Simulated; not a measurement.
## How fast states decay through KRb2Na2Cl5

Aim: relax a made-up compound, KRb2Na2Cl5, and see how good a tunnel barrier it would be. It is built by putting Rb for part of the Na in the KNa4Cl5 structure of space group Immm, with the volume rescaled by atomic radii. The parent structure comes from the Materials Project.

Program: an electronic-structure code. Level of theory: r2SCAN DFT, plane waves, PAW files, in the first sound run; inputs show where later runs differ. Results are calculated unless marked as measured.

This is a report of a sequence of runs, with most program output left out.

The structure was built from a prototype and need not be the compound's stable phase.

## (1) Set-up

Symmetry: Imm2, No. 44, orthorhombic system. Conventional cell: a = 4.237 Å, b = 6.115 Å, c = 21.433 Å, α = 90.00°, β = 90.00°, γ = 90.00°. K has 6 Cl at 3.06 to 3.20 Å nearest. Na has 6 Cl at 2.95 to 3.07 Å nearest. Nearest to Na lie 6 Cl at 2.90 to 3.06 Å. Nearest to Rb lie 6 Cl at 2.90 to 3.06 Å. Nearest to Rb lie 6 Cl at 2.95 to 3.07 Å. Nearest to Cl lie 4 Rb at 2.90 to 3.06 Å and 2 K at 3.20 Å. It derives from KNa4Cl5. Rb for part of the Na in the KNa4Cl5 structure of space group Immm. Farther neighbours and most contacts between anions are not listed.

As a file:

```cif
data_structure
_symmetry_space_group_name_H-M 'P 1'
_symmetry_Int_Tables_number 1
_cell_length_a 11.3438
_cell_length_b 11.3438
_cell_length_c 11.3438
_cell_angle_alpha 158.475
_cell_angle_beta 148.729
_cell_angle_gamma 38.281
_cell_volume 277.62
loop_
_atom_site_label
_atom_site_type_symbol
_atom_site_fract_x
_atom_site_fract_y
_atom_site_fract_z
_atom_site_occupancy
K1 K 0.00000 0.00000 0.00000 1
Na2 Na 0.60341 0.60341 0.00000 1
Na3 Na 0.20469 0.20469 0.00000 1
Rb4 Rb 0.79531 0.79531 0.00000 1
Rb5 Rb 0.39659 0.39659 0.00000 1
Cl6 Cl 0.88803 0.38803 0.50000 1
Cl7 Cl 0.69907 0.19907 0.50000 1
Cl8 Cl 0.30093 0.80093 0.50000 1
Cl9 Cl 0.50000 0.00000 0.50000 1
Cl10 Cl 0.11197 0.61197 0.50000 1
```

## (2) Relaxing the new crystal

The substituted atoms don't fit the parent's cell, so cell and atoms relax together. A small smearing keeps the run stable in case the gap closes on the way.

input.yaml reads:

```yaml
crystal:
  lattice:
    - [-2.1183142246, 3.057340662, 10.7167081782]
    - [2.1183142246, -3.057340662, 10.7167081782]
    - [2.1183142246, 3.057340662, -10.7167081782]
  atoms:
    - { symbol: K, position: [0.0, 0.0, 0.0] }
    - { symbol: Na, position: [0.60340797, 0.60340797, 0.0] }
    - { symbol: Na, position: [0.20469294, 0.20469294, 0.0] }
    - { symbol: Rb, position: [0.79530706, 0.79530706, 0.0] }
    - { symbol: Rb, position: [0.39659203, 0.39659203, 0.0] }
    - { symbol: Cl, position: [0.88803355, 0.38803355, 0.5] }
    - { symbol: Cl, position: [0.69906592, 0.19906592, 0.5] }
    - { symbol: Cl, position: [0.30093408, 0.80093408, 0.5] }
    - { symbol: Cl, position: [0.5, 0.0, 0.5] }
    - { symbol: Cl, position: [0.11196645, 0.61196645, 0.5] }
kpoints:
  mp_grid: { grid: [6, 6, 6] }
scf:
  occupations: { method: gaussian, width: 0.03 }
hamiltonian:
  xc: r2scan
output:
  forces: true
  stress: true
relax:
  f_tol: 0.02
  max_steps: 60
  cell: {}
```

Started as:

```bash
> dft run input.yaml --threads 2 --pin off --max-ram 4096MiB --backend cpu --events-out ev --progress --plain --runs-dir out
```

Elapsed: 6.2 min, on 2 threads of Arm Neoverse V1, shared host; peak memory 1.3 GiB; 12 min of CPU time.

Step by step:

| step | energy less that of the first step (eV) | largest force component (eV/Å) | pressure (GPa) | volume (Å³) |
| --- | --- | --- | --- | --- |
| 1 | 0.0000 | 1.2340 | 2.69 | 277.62 |
| 2 | -0.6520 | 0.3911 | 0.59 | 291.12 |
| 3 | -0.8108 | 0.0872 | 0.08 | 294.76 |
| 4 | -0.8255 | 0.0422 | -0.02 | 295.62 |
| 5 | -0.8267 | 0.0165 | 0.01 | 295.41 |
| 6* | -0.8287 | 0.0166 | 0.01 | 295.41 |

Relaxation steps marked * repeat the geometry before them on a plane-wave basis chosen anew for their cell, so energy and pressure can jump there.

Forces are held to the 4 operations that the run works with; a distortion that breaks them can't arise in this run.

| conventional cell, symmetrised | before | after | change |
| --- | --- | --- | --- |
| a (Å) | 4.237 | 4.232 | -0.1 % |
| b (Å) | 6.115 | 6.316 | +3.3 % |
| c (Å) | 21.433 | 22.105 | +3.1 % |
| volume (Å³/atom) | 27.76 | 29.54 | +6.4 % |

The atoms that moved most (Å, as changes of fractional coordinates times the final cell):

| atom | dx | dy | dz | length |
| --- | --- | --- | --- | --- |
| Cl6 | 0.000 | 0.000 | 0.403 | 0.403 |
| Cl8 | 0.000 | 0.000 | -0.366 | 0.366 |
| Cl7 | 0.000 | 0.000 | -0.320 | 0.320 |
| Cl9 | 0.000 | 0.000 | 0.304 | 0.304 |
| Na3 | 0.000 | 0.000 | -0.245 | 0.245 |
| K1 | 0.000 | 0.000 | 0.231 | 0.231 |
| Rb5 | 0.000 | 0.000 | 0.089 | 0.089 |
| Rb4 | 0.000 | 0.000 | -0.053 | 0.053 |

The relaxed structure:

```cif
data_structure
_symmetry_space_group_name_H-M 'P 1'
_symmetry_Int_Tables_number 1
_cell_length_a 11.6881
_cell_length_b 11.6881
_cell_length_c 11.6881
_cell_angle_alpha 159.140
_cell_angle_beta 148.651
_cell_angle_gamma 37.958
_cell_volume 295.41
loop_
_atom_site_label
_atom_site_type_symbol
_atom_site_fract_x
_atom_site_fract_y
_atom_site_fract_z
_atom_site_occupancy
K1 K 0.01044 0.01044 0.00000 1
Na2 Na 0.60262 0.60262 0.00000 1
Na3 Na 0.19359 0.19359 0.00000 1
Rb4 Rb 0.79289 0.79289 0.00000 1
Rb5 Rb 0.40063 0.40063 0.00000 1
Cl6 Cl 0.90624 0.40624 0.50000 1
Cl7 Cl 0.68459 0.18459 0.50000 1
Cl8 Cl 0.28439 0.78439 0.50000 1
Cl9 Cl 0.51376 0.01376 0.50000 1
Cl10 Cl 0.11085 0.61085 0.50000 1
```

Numbers from this step:

```
free energy  : -16514.6865 eV
Fermi energy : 3.438 eV
pressure     : 0.01083 GPa
```

The largest force component on a free atom ends at 0.017 eV/Å.

## (3) Band edges

The energy window and the wavevectors of the next steps follow from the band edges, so these are searched first, off the mesh as well.

input.yaml reads:

```yaml
crystal:
  lattice:
    - [-2.1159789159, 3.1578076981, 11.0526916027]
    - [2.1159789159, -3.1578076981, 11.0526916027]
    - [2.1159789159, 3.1578076981, -11.0526916027]
  atoms:
    - { symbol: K, position: [0.0104418484, 0.0104418484, 0.0] }
    - { symbol: Na, position: [0.6026215547, 0.6026215547, 0.0] }
    - { symbol: Na, position: [0.1935891432, 0.1935891432, 0.0] }
    - { symbol: Rb, position: [0.7928889581, 0.7928889581, 0.0] }
    - { symbol: Rb, position: [0.4006300744, 0.4006300744, 0.0] }
    - { symbol: Cl, position: [0.9062428742, 0.4062428742, 0.5] }
    - { symbol: Cl, position: [0.684592077, 0.184592077, 0.5] }
    - { symbol: Cl, position: [0.2843874789, 0.7843874789, 0.5] }
    - { symbol: Cl, position: [0.5137559848, 0.0137559848, 0.5] }
    - { symbol: Cl, position: [0.1108500061, 0.6108500061, 0.5] }
kpoints:
  mp_grid: { grid: [8, 8, 8] }
  band_path: { path: [VBM, CBM], npoints: 30 }
scf:
  occupations: { method: fixed }
hamiltonian:
  xc: r2scan
output:
  eigenvalues: true
  write_potential: true
  write_density: true
  volumetric_format: npy
```

Wall time 5.1 min (2 threads); peak memory 1.9 GiB; 10 min of CPU time.

Numbers from this step:

| Quantity | Value |
| --- | --- |
| Fermi energy | 0.6849 eV |
| gap on the k-mesh | 5.506 eV |
| gap on path | 5.506 eV, by band count; negative where bands overlap |
| direct gap on path | 5.506 eV |
| edge places on path | 0, 0 1/A along the path |

Levels at VBM (eV): -1.07, -1.07, -1.01, -0.75, -0.60, -0.46, -0.43, -0.39, -0.35, -0.32, -0.32, -0.24, -0.07, -0.05, 0.00, 5.51, 6.82, 7.25, 7.58, 7.82.

The searched edges give 5.51 eV, as on the mesh.

## (4) Complex bands

This step: r2SCAN DFT, plane waves, PAW files; complex bands by layer matching along the plane's normal.

The same crystal is laid in a cell whose first two vectors span the (001) plane (indices of the standard conventional cell, whose axes can be ordered otherwise than in the bulk input). At fixed energy and wavevector in the plane the solver finds all kz, real and complex. A few wavevectors are listed, (0, 0) and (0.5, 0) in units of the plane's reciprocal vectors; the slowest state needn't be among them.

input.yaml reads:

```yaml
crystal:
  lattice:
    - [6.315615396, 0.0, 0.0]
    - [0.0, 4.231957832, 0.0]
    - [3.157807698, 2.115978916, 11.052691603]
  atoms:
    - { symbol: K, position: [0.0104418484, 0.0104418484, 0.9791163032] }
    - { symbol: Na, position: [0.6026215547, 0.6026215547, 0.7947568906] }
    - { symbol: Na, position: [0.1935891432, 0.1935891432, 0.6128217136] }
    - { symbol: Rb, position: [0.7928889581, 0.7928889581, 0.4142220838] }
    - { symbol: Rb, position: [0.4006300744, 0.4006300744, 0.1987398512] }
    - { symbol: Cl, position: [0.9062428742, 0.4062428742, 0.1875142516] }
    - { symbol: Cl, position: [0.684592077, 0.184592077, 0.630815846] }
    - { symbol: Cl, position: [0.2843874789, 0.7843874789, 0.4312250422] }
    - { symbol: Cl, position: [0.5137559848, 0.0137559848, 0.9724880304] }
    - { symbol: Cl, position: [0.1108500061, 0.6108500061, 0.7782999878] }
kpoints:
  mp_grid: { grid: [6, 6, 6] }
scf:
  occupations: { method: fixed }
hamiltonian:
  xc: r2scan
output:
  eigenvalues: true
  transmission:
    leads: [[0, 0]]
    kpoints: [[0.0, 0.0], [0.5, 0.0]]
    e_range: [-1.0, 6.51]
    de: 0.19
```

Wall time 3.2 min (2 threads); peak memory 1.6 GiB.

This step gave:

```
level to which the leads are filled                       : 2.753 eV from the Fermi level
decay constant at the filling level, zone centre          : 0.4075 Å⁻¹
decay constant at the filling level, slowest listed point : 0.4075 Å⁻¹
```

K parallel (0, 0); values up to 1.5 1/Å, a degenerate pair printed once or twice; energies at which all values exceed this have no row. Table of Im kz of the slowest decaying states by energy, zero at the highest filled level on the SCF mesh:

| energy (eV) | decay 1 (Å⁻¹) | decay 2 (Å⁻¹) | decay 3 (Å⁻¹) | decay 4 (Å⁻¹) |
| --- | --- | --- | --- | --- |
| -1.00 | 0.402 | 0.697 | 1.14 | 1.23 |
| -0.43 | 0.00683 | 0.0902 | 0.167 | 0.317 |
| -0.05 | 0.0248 | 0.162 | 0.233 | 0.235 |
| 0.14 | 0.188 | 0.298 | 0.442 | 0.491 |
| 0.52 | 0.291 | 0.376 | 0.615 | 0.678 |
| 1.09 | 0.363 | 0.442 | 0.726 | 0.750 |
| 1.66 | 0.397 | 0.478 | 0.781 | 0.786 |
| 2.23 | 0.410 | 0.497 | 0.803 | 0.811 |
| 2.80 | 0.407 | 0.504 | 0.809 | 0.826 |
| 3.18 | 0.398 | 0.503 | 0.807 | 0.830 |
| 3.75 | 0.370 | 0.494 | 0.799 | 0.808 |
| 4.32 | 0.324 | 0.476 | 0.755 | 0.785 |
| 4.89 | 0.248 | 0.448 | 0.697 | 0.765 |
| 5.27 | 0.160 | 0.422 | 0.655 | 0.749 |
| 5.84 | 0.365 | 0.586 | 0.691 | 0.711 |
| 6.41 | 0.260 | 0.512 | 0.627 | 0.647 |

K parallel (0.5, 0); values up to 1.5 1/Å, a degenerate pair printed once or twice; energies at which all values exceed this have no row. Im kz of the slowest decaying states against energy, zero at the highest filled level on the SCF mesh:

| energy (eV) | decay 1 (Å⁻¹) | decay 2 (Å⁻¹) | decay 3 (Å⁻¹) | decay 4 (Å⁻¹) |
| --- | --- | --- | --- | --- |
| -1.00 | 0.0224 | 0.687 | 0.750 | 1.24 |
| -0.43 | 0.0789 | 0.207 | 0.556 | 1.20 |
| -0.05 | 0.188 | 0.397 | 0.701 | 1.18 |
| 0.14 | 0.279 | 0.523 | 0.766 | 1.17 |
| 0.52 | 0.364 | 0.646 | 0.838 | 1.15 |
| 1.09 | 0.429 | 0.734 | 0.892 | 1.12 |
| 1.66 | 0.463 | 0.779 | 0.918 | 1.09 |
| 2.23 | 0.480 | 0.802 | 0.930 | 1.05 |
| 2.80 | 0.484 | 0.812 | 0.934 | 1.01 |
| 3.18 | 0.482 | 0.813 | 0.935 | 0.975 |
| 3.75 | 0.471 | 0.808 | 0.921 | 0.934 |
| 4.32 | 0.451 | 0.797 | 0.862 | 0.928 |
| 4.89 | 0.421 | 0.780 | 0.801 | 0.914 |
| 5.27 | 0.395 | 0.757 | 0.766 | 0.900 |
| 5.84 | 0.341 | 0.686 | 0.740 | 0.872 |
| 6.41 | 0.255 | 0.601 | 0.709 | 0.834 |

At the listed wavevectors the last open channel is at -0.24 eV and the next at +5.65 eV on the grid, wider than the gap, since narrow bands can fall between grid energies. At +2.80 eV, the grid energy nearest the filling level (the middle of the gap on the SCF mesh), the slowest state at the listed wavevectors decays with κ = 0.407 Å⁻¹, its amplitude falling by e over 2.5 Å. Through 1 nm of this crystal that state's transmission falls by exp(−2 × 0.407 Å⁻¹ × 10 Å) = 2.9e-4.

## (5) Decay over the two-dimensional zone

The listed points could miss the slowest state, so one energy near mid-gap is solved on a mesh of 8×12.

input.yaml: that of step 4 with these lines changed.

```diff
@@ -24,6 +24,2 @@
   eigenvalues: true
-  transmission:
-    leads: [[0, 0]]
-    kpoints: [[0.0, 0.0], [0.5, 0.0]]
-    e_range: [-1.0, 6.51]
-    de: 0.19
+  transmission: { leads: [[0, 0]], kmesh: [8, 12], e_range: [2.75, 2.76], de: 0.05 }
```

The job ended after 4.9 min (2 threads; peak memory 1.9 GiB; 9.7 min of CPU time).

Numbers from this step:

| Property | Result |
| --- | --- |
| least decay constant on the mesh | 0.4083 Å⁻¹ |

Slowest decay constant (1/Å; 0 where a channel is open) over k1 and k2. At 2.7500 eV from the Fermi level.

Ten even steps from '_' (0.408) to '@' (0.742):
```
################
@@@@##******##@@
****************
==------::------
::::..______..::
::....______....
::::..______..::
==------::------
****************
@@@@##******##@@
################
######%%##%%####
```
Columns: k1 (b1) from -0.5 to 0.375; rows upwards: k2 (b2) from -0.5 to 0.417.

The least value on the mesh is 0.408 Å⁻¹ at +2.75 eV. At that energy the listed points give about 0.408 Å⁻¹ by interpolation, so the mesh holds no clearly slower state.

## (6) Band edges at another level, cutoff 420 eV

This step: PBEsol DFT, plane waves, PAW files.

The edges again with PBEsol, at the same atoms. Against that run the cutoff is 420 eV against 500.

input.yaml reads:

```yaml
crystal:
  lattice:
    - [-2.1159789159, 3.1578076981, 11.0526916027]
    - [2.1159789159, -3.1578076981, 11.0526916027]
    - [2.1159789159, 3.1578076981, -11.0526916027]
  atoms:
    - { symbol: K, position: [0.0104418484, 0.0104418484, 0.0] }
    - { symbol: Na, position: [0.6026215547, 0.6026215547, 0.0] }
    - { symbol: Na, position: [0.1935891432, 0.1935891432, 0.0] }
    - { symbol: Rb, position: [0.7928889581, 0.7928889581, 0.0] }
    - { symbol: Rb, position: [0.4006300744, 0.4006300744, 0.0] }
    - { symbol: Cl, position: [0.9062428742, 0.4062428742, 0.5] }
    - { symbol: Cl, position: [0.684592077, 0.184592077, 0.5] }
    - { symbol: Cl, position: [0.2843874789, 0.7843874789, 0.5] }
    - { symbol: Cl, position: [0.5137559848, 0.0137559848, 0.5] }
    - { symbol: Cl, position: [0.1108500061, 0.6108500061, 0.5] }
kpoints:
  mp_grid: { grid: [8, 8, 8] }
  band_path: { path: [VBM, CBM], npoints: 30 }
scf:
  occupations: { method: fixed }
hamiltonian:
  xc: pbesol
output:
  eigenvalues: true
```

Run time: 2.7 min. Hardware: 2 threads; peak memory 1.1 GiB.

Numbers from this step:

```
free energy        : -16224.3594 eV
Fermi energy       : 1.035 eV
gap on the k-mesh  : 4.687 eV
gap on path        : 4.687 eV, by band count; negative where bands overlap
direct gap on path : 4.687 eV
```

Levels at VBM (eV): -1.10, -1.09, -1.05, -0.76, -0.61, -0.46, -0.45, -0.39, -0.35, -0.32, -0.32, -0.24, -0.07, -0.06, 0.00, 4.69, 6.19, 6.49, 6.77, 7.15, 7.68, 7.79.

The searched edges give 4.69 eV, as on the mesh.

(Part 1 of 2 ends here.)

[Logs are printed without paths, hosts, clocks, repeated set-up lines and the standing remarks that a program may print on its own settings, such as how far it seeks lower states.]

[Hosts, paths, dates, database ids (printed as entryN), source tags and the programs' standing remarks are cut or masked in the printed files.]
